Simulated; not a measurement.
# 1T-PtSe2 bilayer (AA) in a perpendicular field, part 2 of 3

Wanted: the out-of-plane response of the 1T-PtSe2 bilayer (AA). A positive field points along +c.

Plane-wave DFT, PBE-D3(BJ), built-in PAW.

So far. Step 2 (Relaxing the slab): The lattice constant a goes from 3.750 to 3.735 Å.

## Step 3: Atoms held, field 0, start network

A sawtooth potential applies the field, turning back in the middle of the vacuum. With the dipole correction the typed value is the field outside the slab. The induced dipole is small, so the SCF threshold is tight.

The cell differs from the one that the last finished run ended in (c 46.235 → 25.581 Å).

input.yaml

```yaml
crystal:
  lattice:
    - [3.7350412414, 0.0, 0.0]
    - [-1.8675206207, 3.2346405993, 0.0]
    - [0.0, 0.0, 25.5812798974]
  atoms:
    - { symbol: Se, position: [0.6666666667, 0.3333333333, 0.3518197696] }
    - { symbol: Pt, position: [0.0, 0.0, 0.4034641822] }
    - { symbol: Se, position: [0.3333333333, 0.6666666667, 0.4538328631] }
    - { symbol: Se, position: [0.6666666667, 0.3333333333, 0.5461671369] }
    - { symbol: Pt, position: [0.0, 0.0, 0.5965358178] }
    - { symbol: Se, position: [0.3333333333, 0.6666666667, 0.6481802304] }
kpoints:
  mp_grid: { grid: [12, 12, 1] }
  band_path:
    path: [[0, 0, 0], [0.5, 0, 0], [0.33333333, 0.33333333, 0], [0, 0, 0]]
    npoints: 16
hamiltonian:
  xc: pbe
  dispersion: d3bj
scf:
  occupations: { method: fermi_dirac, width: 0.02585 }
  convergence: { dr2_threshold: 1.0e-10 }
efield:
  axis: 3
  dipole_correction: true
  ramp_position: 0.97
  ramp_width: 0.06
  amplitude: 0
output:
  dos: { projected: true, e_range: [-6, 5] }
  write_potential: true
  write_density: true
  volumetric_format: npy
  elf: true
```

Started as:

```console
$ dft run input.yaml --threads 4 --pin off --max-ram 8192MiB --backend cpu --events-out ev --progress --plain --runs-dir out
```

Numbers of over 12 decimals in the logs are rounded to 6 here.

What it wrote:

```text
[...]
Crystal: 6 atoms, lattice volume = 309.061 Å³
Basis set: ecut = 420 eV, 6061 PW (Γ)
Bands: 60, of which v1, the nominal top of the filled ones, is band 50 counted from 1 (49 counted from 0)
Symmetry: 6 space group operations
k-points: 19 of 144 (time reversal used)
[...]
SCF iter   1: F=—  HF=-46926.934519 eV  |F-HF|=—  |Δ(HF+E_count)|=         —  Δρ=2.65e-3  dr2=4.70e-2  ethr=1.77e-3  p=0.000 e·Å  D=2.64e-13 V/Å  ΔV_dip=-0.00 eV  dr2_dipole=3.65e-8  V_vac-E_F(+/−)=4.72/4.72 eV  ⟨swp⟩=8.2  Hψ=4571  notcnv=0  defer=10
efield: sawtooth ramp at fractional position 0.9700 (set: `efield.ramp_position`, or a place that a band, a saddle search or an elastic batch's reference lends), width 0.0600; the density the first Hamiltonian is built on has a dipole p = 0.000 e·Å; the dipole correction subtracts the counter field D = 2.64e-13 V/Å, which shifts the + side's vacuum level by -0.00 eV against the − side's; the planar-averaged density in the ramp window peaks in size at 5.8e-6 e/Å³
[...]
SCF iter   2: F=—  HF=-46926.932464 eV  |F-HF|=—  |Δ(HF+E_count)|=   2.05e-3  Δρ=1.71e-3  dr2=4.46e-2  ethr=4.70e-5  p=0.000 e·Å  D=3.14e-5 V/Å  ΔV_dip=-0.00 eV  dr2_dipole=6.18e-7  V_vac-E_F(+/−)=4.64/4.64 eV  ⟨swp⟩=3.2  Hψ=1835  notcnv=0  defer=87
[...]
SCF iter  12: F=-46926.928939 eV  HF=-46926.928939 eV  |F-HF|=7.28e-11  |Δ(HF+E_count)|=  4.37e-10  Δρ=9.97e-8  dr2=3.43e-11  ethr=1.00e-12  p=0.000 e·Å  D=1.45e-7 V/Å  ΔV_dip=-0.00 eV  dr2_dipole=8.67e-13  V_vac-E_F(+/−)=4.69/4.69 eV  ⟨swp⟩=11.2  Hψ=4345  notcnv=0
SCF 1 converged in 12 iterations: F = -46926.928939 eV  dr2 = 3.43e-11
[...]
NSCF: frozen V_eff on 49 k-points
efield: sawtooth ramp at fractional position 0.9700 (kept from the solve that this one continues, or follows in the run), width 0.0600; the density the first Hamiltonian is built on has a dipole p = 0.000 e·Å; the dipole correction subtracts the counter field D = 1.45e-7 V/Å, which shifts the + side's vacuum level by -0.00 eV against the − side's; the planar-averaged density in the ramp window peaks in size at 3.9e-6 e/Å³
WARN: The output density's exchange-correlation potential varies sharply where the density is thin. Do not read a vacuum level from v_tot or v_xc, or from such a field of the output density. On a cell that repeats whose density bears no net charge and no dipole along the vacuum's axis use v_es (v_loc + v_h of the components); under efield.dipole_correction with no amplitude use v_es + v_field, which holds any externa [...]
SCF converged after 12 iterations
Free energy (F): -46926.928939 eV
[...]
Internal energy: -46926.928735 eV  (E = F + TS)
E sigma→0 (E₀):  -46926.928837 eV
Entropy (-TS):   -0.000204 eV (-0.034 meV/atom)
Fermi energy:    2.371396 eV
Dipole field:    D = -0.000001 V/Å  (p = -0.000001 e·Å, saw-weighted, corrected)
Work function:   Φ+ = 4.6872 eV   Φ− = 4.6871 eV
Levels:          The Fermi level and band energies are counted from a zero that moves with the ramp; work functions are not
[...]
--- Band table (eV; the first three rows and the last of 19) ---
  k-point 0: bands = [... 46 lower, 1.0275, 1.3455, 1.3455, 1.9931, 3.9348, 3.9348, 4.4646, 4.4646, ... 6 higher]
  k-point 1: bands = [... 46 lower, 1.0292, 1.2447, 1.3557, 2.2443, 3.5273, 3.8059, 3.9817, 4.3838, ... 6 higher]
  k-point 2: bands = [... 46 lower, 0.9481, 1.1714, 1.3064, 1.8996, 3.0837, 3.4282, 3.5801, 4.2272, ... 6 higher]
  k-point 18: bands = [... 46 lower, 0.0662, 0.0662, 0.5099, 0.5099, 2.6941, 2.6941, 3.8484, 3.8484, ... 6 higher]
```

Run time: 40 s. Hardware: 4 threads of Intel Xeon at 2.50GHz (Skylake/Cascade Lake), shared host; peak memory 1.1 GiB; 2.2 min of CPU time.

Reading the cycles: dr2 is the Hartree energy of the density residual (eV), the measure of convergence; HF is the Harris–Foulkes estimate of the energy, which meets the free energy F at convergence.

Numbers from this step:

* energy at zero smearing: -46926.9288 eV
* dipole along the normal: -1.47e-6 e·Å
* gap along the path: 0.2235 eV
* smallest direct gap along the path: 0.7992 eV
* ionisation energy, upper face: 4.785 eV
* electron affinity, upper face: 4.562 eV
* gap, the smaller of path and mesh: 0.2235 eV

Running mean over a fixed 2.7 Å (it still follows the layers) of the planar mean; the ramp of the sawtooth is left out. Electron's electrostatic potential energy less the Fermi level against z:

z (Å), electron's electrostatic potential energy less the Fermi level (eV) and a bar from the least value:
```
      3.0       4.69 ##############################
      3.5       4.69 ##############################
      4.0       4.69 ##############################
      4.5       4.69 ##############################
      5.0       4.68 ##############################
      5.5       4.68 ##############################
      6.0       4.64 ##############################
      6.5       4.50 ##############################
      7.0       3.86 ############################
      7.5       2.52 #########################
      8.0       0.88 #####################
      8.5      -1.42 ################
      9.0      -4.48 #########
      9.5      -7.24 ###
     10.0      -8.38 
     10.5      -8.48 
     11.0      -7.82 ##
     11.5      -5.61 #######
     12.0      -3.14 ############
     12.5      -1.89 ###############
     13.0      -1.83 ###############
     13.5      -2.84 #############
     14.0      -5.16 ########
     14.5      -7.58 ##
     15.0      -8.45 
     15.5      -8.44 
     16.0      -7.54 ##
     16.5      -4.99 ########
     17.0      -1.88 ###############
     17.5       0.57 #####################
     18.0       2.28 #########################
     18.5       3.68 ############################
     19.0       4.44 #############################
     19.5       4.63 ##############################
     20.0       4.67 ##############################
     20.5       4.68 ##############################
     21.0       4.69 ##############################
     21.5       4.69 ##############################
     22.0       4.69 ##############################
     22.5       4.69 ##############################
```

The density of states has structure finer than the step of the table below, so its rows give means over 0.25 eV, whole bins alone (the curve runs from -6 to 2.11 eV). Peaks (eV: height): -5.810: 18.4, -4.870: 12.0, -4.570: 13.5, -4.400: 11.3, -3.270: 26.9, -2.330: 12.1, 1.610: 11.4.

Table of density of states by energy, zero at the Fermi level of the run, which the smearing sets inside the gap; means over each step:

```
energy (eV)  density of states (states/eV a cell)
      -5.75                                  9.50
      -5.50                                  7.54
      -5.25                                  2.75
      -5.00                                  4.89
      -4.75                                  5.20
      -4.50                                  9.73
      -4.25                                  6.83
      -4.00                                  4.79
      -3.75                                  1.25
      -3.50                                  5.79
      -3.25                                  12.2
      -3.00                                  5.22
      -2.75                                  3.80
      -2.50                                  4.76
      -2.25                                  5.82
      -2.00                                  6.50
      -1.75                                  4.86
      -1.50                                  6.01
      -1.25                                  4.37
      -1.00                                  2.24
      -0.75                                  1.21
      -0.50                                 0.530
      -0.25                                 0.729
       0.00                                0.0641
       0.25                                  3.03
       0.50                                  3.24
       0.75                                  4.39
       1.00                                  4.22
       1.25                                  5.85
       1.50                                  6.69
       1.75                                  4.06
```

Projected DOS per atom over height of the atomic layer and energy from the Fermi level. Layers: Se Pt Se Se Pt Se from below.

Ten even steps from '_' (0.04 states/eV) to '@' (4.08 states/eV), each cell a mean:
```
____________
::..::::..::
....::::....
............
............
____________
____________
____________
..__....__..
::..::::..::
::..::::..::
::::....::::
..::....::..
..::....::..
..@@....@@..
__::____::__
__--____--__
..**....**..
::==....==::
..::____::..
..--....--..
::**::::**::
```
Columns: height of the atomic layer (Å) from 9 to 16.6 (not evenly spaced); rows upwards: energy from the Fermi level (eV) from -5.96 to 2.05.

Electronic bands along the path, in eV, zero at the Fermi level of the run, which the smearing sets inside the gap:

```
  point  band 47  band 48  band 49  band 50  band 51  band 52  band 53  band 54
      Γ    -1.34    -1.03    -1.03    -0.38     1.56     1.56     2.09     2.09
halfway    -1.71    -1.45    -1.32    -0.85     0.13     1.10     1.25     1.80
      M    -3.01    -2.85    -2.73    -1.79     0.98     1.19     1.56     2.01
halfway    -2.67    -2.34    -2.04    -1.65     0.66     0.83     1.13     1.77
      K    -2.31    -2.31    -1.86    -1.86     0.32     0.32     1.48     1.48
halfway    -1.72    -1.57    -1.49    -0.82     0.46     0.78     0.80     1.68
      Γ    -1.34    -1.03    -1.03    -0.38     1.56     1.56     2.09     2.09
```

ELF in the ca plane at fractional y = 0.000, with atoms of Pt within 0.2 Å of it. It is the smooth field of the valence electrons, not physical close to the nuclei.

Ten even steps from '0' (0.00) to '9' (0.68), each cell a mean:
```
00000000000000000001358999742100024699985320
00000000000000000012345786443100134468754321
00000000000000001345654444565311356544445665
00000000000000024688885334688622588743357888
00000000000000136899986324788733688742258999
00000000000000125899985324788632688742358999
00000000000000012567775334677421467643346776
00000000000000000123444565444200244446644443
00000000000000000002346998542100123579974321
00000000000000000001359999842100024799996420
```
Columns run along c (16.0 Å, from fractional 0.06 to 0.69 of the cell), rows up along a (3.7 Å). Atoms in or near the plane, at fractional coordinates: Pt at (0.40, 0.00), Pt at (0.60, 0.00).

Electrostatic potential energy in the ca plane at fractional y = 0.000, with atoms of Pt within 0.2 Å of it. With pseudopotentials it is smooth inside the atoms' cores, unlike the true potential.

Ten even steps from '0' (-65 eV) to '9' (7 eV), each cell a mean:
```
99999999999999999999982000589999999610027999
99999999999999999999986324799999999852258999
99999999999999999999998778999999999987789999
99999999999999999999999999999999999999999999
99999999999999999999889999988999988899998889
99999999999999999999889999988999988999999899
99999999999999999999999888999999999998899999
99999999999999999999997556899999999875578999
99999999999999999999984002699999999720037999
99999999999999999999972000489999998500016999
```
Columns run along c (16.0 Å, from fractional 0.06 to 0.69 of the cell; values clipped at the 3rd and 97th percentile), rows up along a (3.7 Å). Atoms in or near the plane, at fractional coordinates: Pt at (0.40, 0.00), Pt at (0.60, 0.00).

Valence density in the ca plane at fractional y = 0.000, with atoms of Pt within 0.2 Å of it. It is the smooth field of the valence electrons, not physical close to the nuclei.

Ten steps, logarithmic in the rise over the least value, from '0' (0 e/Å³) to '9' (11 e/Å³), each cell a mean:
```
00000000000000000001247998631000013589974210
00000000000000000001235776421100012467753210
00000000000000000011223444322111122334432211
00000000000000000012222222222211122222222221
00000000000000000112332222232211223222222322
00000000000000000112222222232211223222222221
00000000000000000012223333322111122233332221
00000000000000000001234565321100112356643211
00000000000000000001236897531000012578874210
00000000000000000001248999631000013689985210
```
Columns run along c (16.0 Å, from fractional 0.06 to 0.69 of the cell), rows up along a (3.7 Å). Atoms in or near the plane, at fractional coordinates: Pt at (0.40, 0.00), Pt at (0.60, 0.00).

The gap is 0.22 eV, with the valence edge 4.78 eV and the conduction edge 4.56 eV under the upper vacuum level. Spin-orbit coupling, left out in this run, matters for the bands of elements this heavy.

## Step 4: Atoms held, field 0.05 V/Å

input.yaml: that of step 3 with these lines changed.

```diff
@@ -28,5 +28,4 @@
   ramp_width: 0.06
-  amplitude: 0
+  amplitude: 0.05
 output:
-  dos: { projected: true, e_range: [-6, 5] }
   write_potential: true
@@ -34,2 +33 @@
   volumetric_format: npy
-  elf: true
```

What it wrote:

```text
[...]
Crystal: 6 atoms, lattice volume = 309.061 Å³
Basis set: ecut = 420 eV, 6061 PW (Γ)
Bands: 60, of which v1, the nominal top of the filled ones, is band 50 counted from 1 (49 counted from 0)
Symmetry: 6 space group operations
k-points: 19 of 144 (time reversal used)
[...]
k-point 0: bands = [... 46 lower, 1.0273, 1.3455, 1.3455, 1.9930, 3.9346, 3.9346, 4.4645, 4.4645, ... 6 higher]
  k-point 1: bands = [... 46 lower, 1.0290, 1.2447, 1.3557, 2.2441, 3.5271, 3.8057, 3.9816, 4.3837, ... 6 higher]
  k-point 2: bands = [... 46 lower, 0.9479, 1.1716, 1.3063, 1.8995, 3.0835, 3.4281, 3.5800, 4.2271, ... 6 higher]
  k-point 18: bands = [... 46 lower, 0.0657, 0.0664, 0.5068, 0.5128, 2.6910, 2.6968, 3.8470, 3.8495, ... 6 higher]
[key lines of the parts left out:]
SCF converged after 13 iterations
Free energy (F): -46926.929748 eV
Fermi energy:    2.371257 eV
Dipole field:    D = 0.018929 V/Å  (p = 0.032331 e·Å, saw-weighted, corrected)
```

The job ended after 41 s (4 threads; peak memory 0.96 GiB; 2.3 min of CPU time).

The dipole is 0.0323 e·Å, and the gap 0.223 eV.

## Step 5: Atoms held, field -0.05 V/Å

input.yaml: that of step 4 with these lines changed.

```diff
@@ -28,3 +28,3 @@
   ramp_width: 0.06
-  amplitude: 0.05
+  amplitude: -0.05
 output:
```

What it wrote:

```text
[...]
Crystal: 6 atoms, lattice volume = 309.061 Å³
Basis set: ecut = 420 eV, 6061 PW (Γ)
Bands: 60, of which v1, the nominal top of the filled ones, is band 50 counted from 1 (49 counted from 0)
Symmetry: 6 space group operations
k-points: 19 of 144 (time reversal used)
[...]
k-point 0: bands = [... 46 lower, 1.0273, 1.3455, 1.3455, 1.9930, 3.9346, 3.9346, 4.4645, 4.4645, ... 6 higher]
  k-point 1: bands = [... 46 lower, 1.0290, 1.2447, 1.3557, 2.2441, 3.5271, 3.8057, 3.9816, 4.3837, ... 6 higher]
  k-point 2: bands = [... 46 lower, 0.9479, 1.1716, 1.3063, 1.8995, 3.0835, 3.4281, 3.5800, 4.2271, ... 6 higher]
  k-point 18: bands = [... 46 lower, 0.0657, 0.0664, 0.5068, 0.5128, 2.6910, 2.6968, 3.8470, 3.8495, ... 6 higher]
[key lines of the parts left out:]
SCF converged after 13 iterations
Free energy (F): -46926.929748 eV
Fermi energy:    2.371257 eV
Dipole field:    D = -0.018929 V/Å  (p = -0.032331 e·Å, saw-weighted, corrected)
```

It took 40 s on 4 threads; peak memory 0.95 GiB.

The dipole is -0.0323 e·Å, and the gap 0.223 eV.

## Step 6: Atoms held, field 0.1 V/Å

input.yaml: that of step 5 with these lines changed.

```diff
@@ -26,5 +26,5 @@
   dipole_correction: true
-  ramp_position: 0.97
-  ramp_width: 0.06
-  amplitude: -0.05
+  ramp_position: 0.957
+  ramp_width: 0.086
+  amplitude: 0.1
 output:
```

What it wrote:

```text
[...]
Crystal: 6 atoms, lattice volume = 309.061 Å³
Basis set: ecut = 420 eV, 6061 PW (Γ)
Bands: 60, of which v1, the nominal top of the filled ones, is band 50 counted from 1 (49 counted from 0)
Symmetry: 6 space group operations
k-points: 19 of 144 (time reversal used)
[...]
k-point 0: bands = [... 46 lower, 1.0266, 1.3453, 1.3453, 1.9926, 3.9341, 3.9341, 4.4643, 4.4643, ... 6 higher]
  k-point 1: bands = [... 46 lower, 1.0283, 1.2449, 1.3555, 2.2438, 3.5265, 3.8052, 3.9814, 4.3835, ... 6 higher]
  k-point 2: bands = [... 46 lower, 0.9473, 1.1721, 1.3062, 1.8991, 3.0830, 3.4278, 3.5795, 4.2269, ... 6 higher]
  k-point 18: bands = [... 46 lower, 0.0648, 0.0662, 0.5036, 0.5155, 2.6877, 2.6993, 3.8454, 3.8505, ... 6 higher]
[key lines of the parts left out:]
SCF converged after 13 iterations
Free energy (F): -46926.932172 eV
Fermi energy:    2.370854 eV
Dipole field:    D = 0.037858 V/Å  (p = 0.064661 e·Å, saw-weighted, corrected)
```

Run time: 40 s. Hardware: 4 threads; peak memory 0.95 GiB.

The dipole is 0.0647 e·Å, and the gap 0.223 eV.

## Step 7: Atoms held, field -0.1 V/Å

input.yaml: that of step 6 with these lines changed.

```diff
@@ -28,3 +28,3 @@
   ramp_width: 0.086
-  amplitude: 0.1
+  amplitude: -0.1
 output:
```

What it wrote:

```text
[...]
Crystal: 6 atoms, lattice volume = 309.061 Å³
Basis set: ecut = 420 eV, 6061 PW (Γ)
Bands: 60, of which v1, the nominal top of the filled ones, is band 50 counted from 1 (49 counted from 0)
Symmetry: 6 space group operations
k-points: 19 of 144 (time reversal used)
[...]
k-point 0: bands = [... 46 lower, 1.0266, 1.3453, 1.3453, 1.9926, 3.9341, 3.9341, 4.4643, 4.4643, ... 6 higher]
  k-point 1: bands = [... 46 lower, 1.0283, 1.2449, 1.3555, 2.2438, 3.5265, 3.8052, 3.9814, 4.3835, ... 6 higher]
  k-point 2: bands = [... 46 lower, 0.9473, 1.1721, 1.3062, 1.8991, 3.0830, 3.4278, 3.5795, 4.2269, ... 6 higher]
  k-point 18: bands = [... 46 lower, 0.0648, 0.0662, 0.5036, 0.5155, 2.6877, 2.6993, 3.8454, 3.8505, ... 6 higher]
[key lines of the parts left out:]
SCF converged after 13 iterations
Free energy (F): -46926.932172 eV
Fermi energy:    2.370854 eV
Dipole field:    D = -0.037858 V/Å  (p = -0.064660 e·Å, saw-weighted, corrected)
```

Wall time 41 s (4 threads); peak memory 0.95 GiB.

The dipole is -0.0647 e·Å, and the gap 0.223 eV.

## Step 8: Atoms held, field 0.2 V/Å

input.yaml: that of step 7 with these lines changed.

```diff
@@ -28,3 +28,3 @@
   ramp_width: 0.086
-  amplitude: -0.1
+  amplitude: 0.2
 output:
```

What it wrote:

```text
[...]
Crystal: 6 atoms, lattice volume = 309.061 Å³
Basis set: ecut = 420 eV, 6061 PW (Γ)
Bands: 60, of which v1, the nominal top of the filled ones, is band 50 counted from 1 (49 counted from 0)
Symmetry: 6 space group operations
k-points: 19 of 144 (time reversal used)
[...]
k-point 0: bands = [... 46 lower, 1.0240, 1.3448, 1.3448, 1.9911, 3.9319, 3.9319, 4.4634, 4.4634, ... 6 higher]
  k-point 1: bands = [... 46 lower, 1.0258, 1.2454, 1.3550, 2.2423, 3.5242, 3.8031, 3.9807, 4.3826, ... 6 higher]
  k-point 2: bands = [... 46 lower, 0.9449, 1.1741, 1.3055, 1.8976, 3.0809, 3.4269, 3.5774, 4.2259, ... 6 higher]
  k-point 18: bands = [... 46 lower, 0.0619, 0.0647, 0.4969, 0.5206, 2.6801, 2.7032, 3.8417, 3.8517, ... 6 higher]
[key lines of the parts left out:]
SCF converged after 13 iterations
Free energy (F): -46926.941872 eV
Fermi energy:    2.369236 eV
Dipole field:    D = 0.075726 V/Å  (p = 0.129339 e·Å, saw-weighted, corrected)
```

Elapsed: 42 s, on 4 threads; peak memory 0.96 GiB.

The dipole is 0.129 e·Å, and the gap 0.223 eV.

[end of part 2 of 3]

[Logs are printed without paths, hosts, clocks, repeated set-up lines and the standing remarks that a program may print on its own settings, such as how far it seeks lower states.]

[Hosts, paths, dates, database ids (printed as entryN), source tags and the programs' standing remarks are cut or masked in the printed files.]

[Maps of the electrostatic potential energy from the program leave out the sawtooth potential of an applied field or a dipole correction, so their vacuum need not be flat; planar profiles and work functions include it.]

[The density of states shown here was stored with 400 of the rows of the run's finer table, so its peaks can read low, often by over a quarter, or be missed, and its means over a window can be off by a tenth or more.]
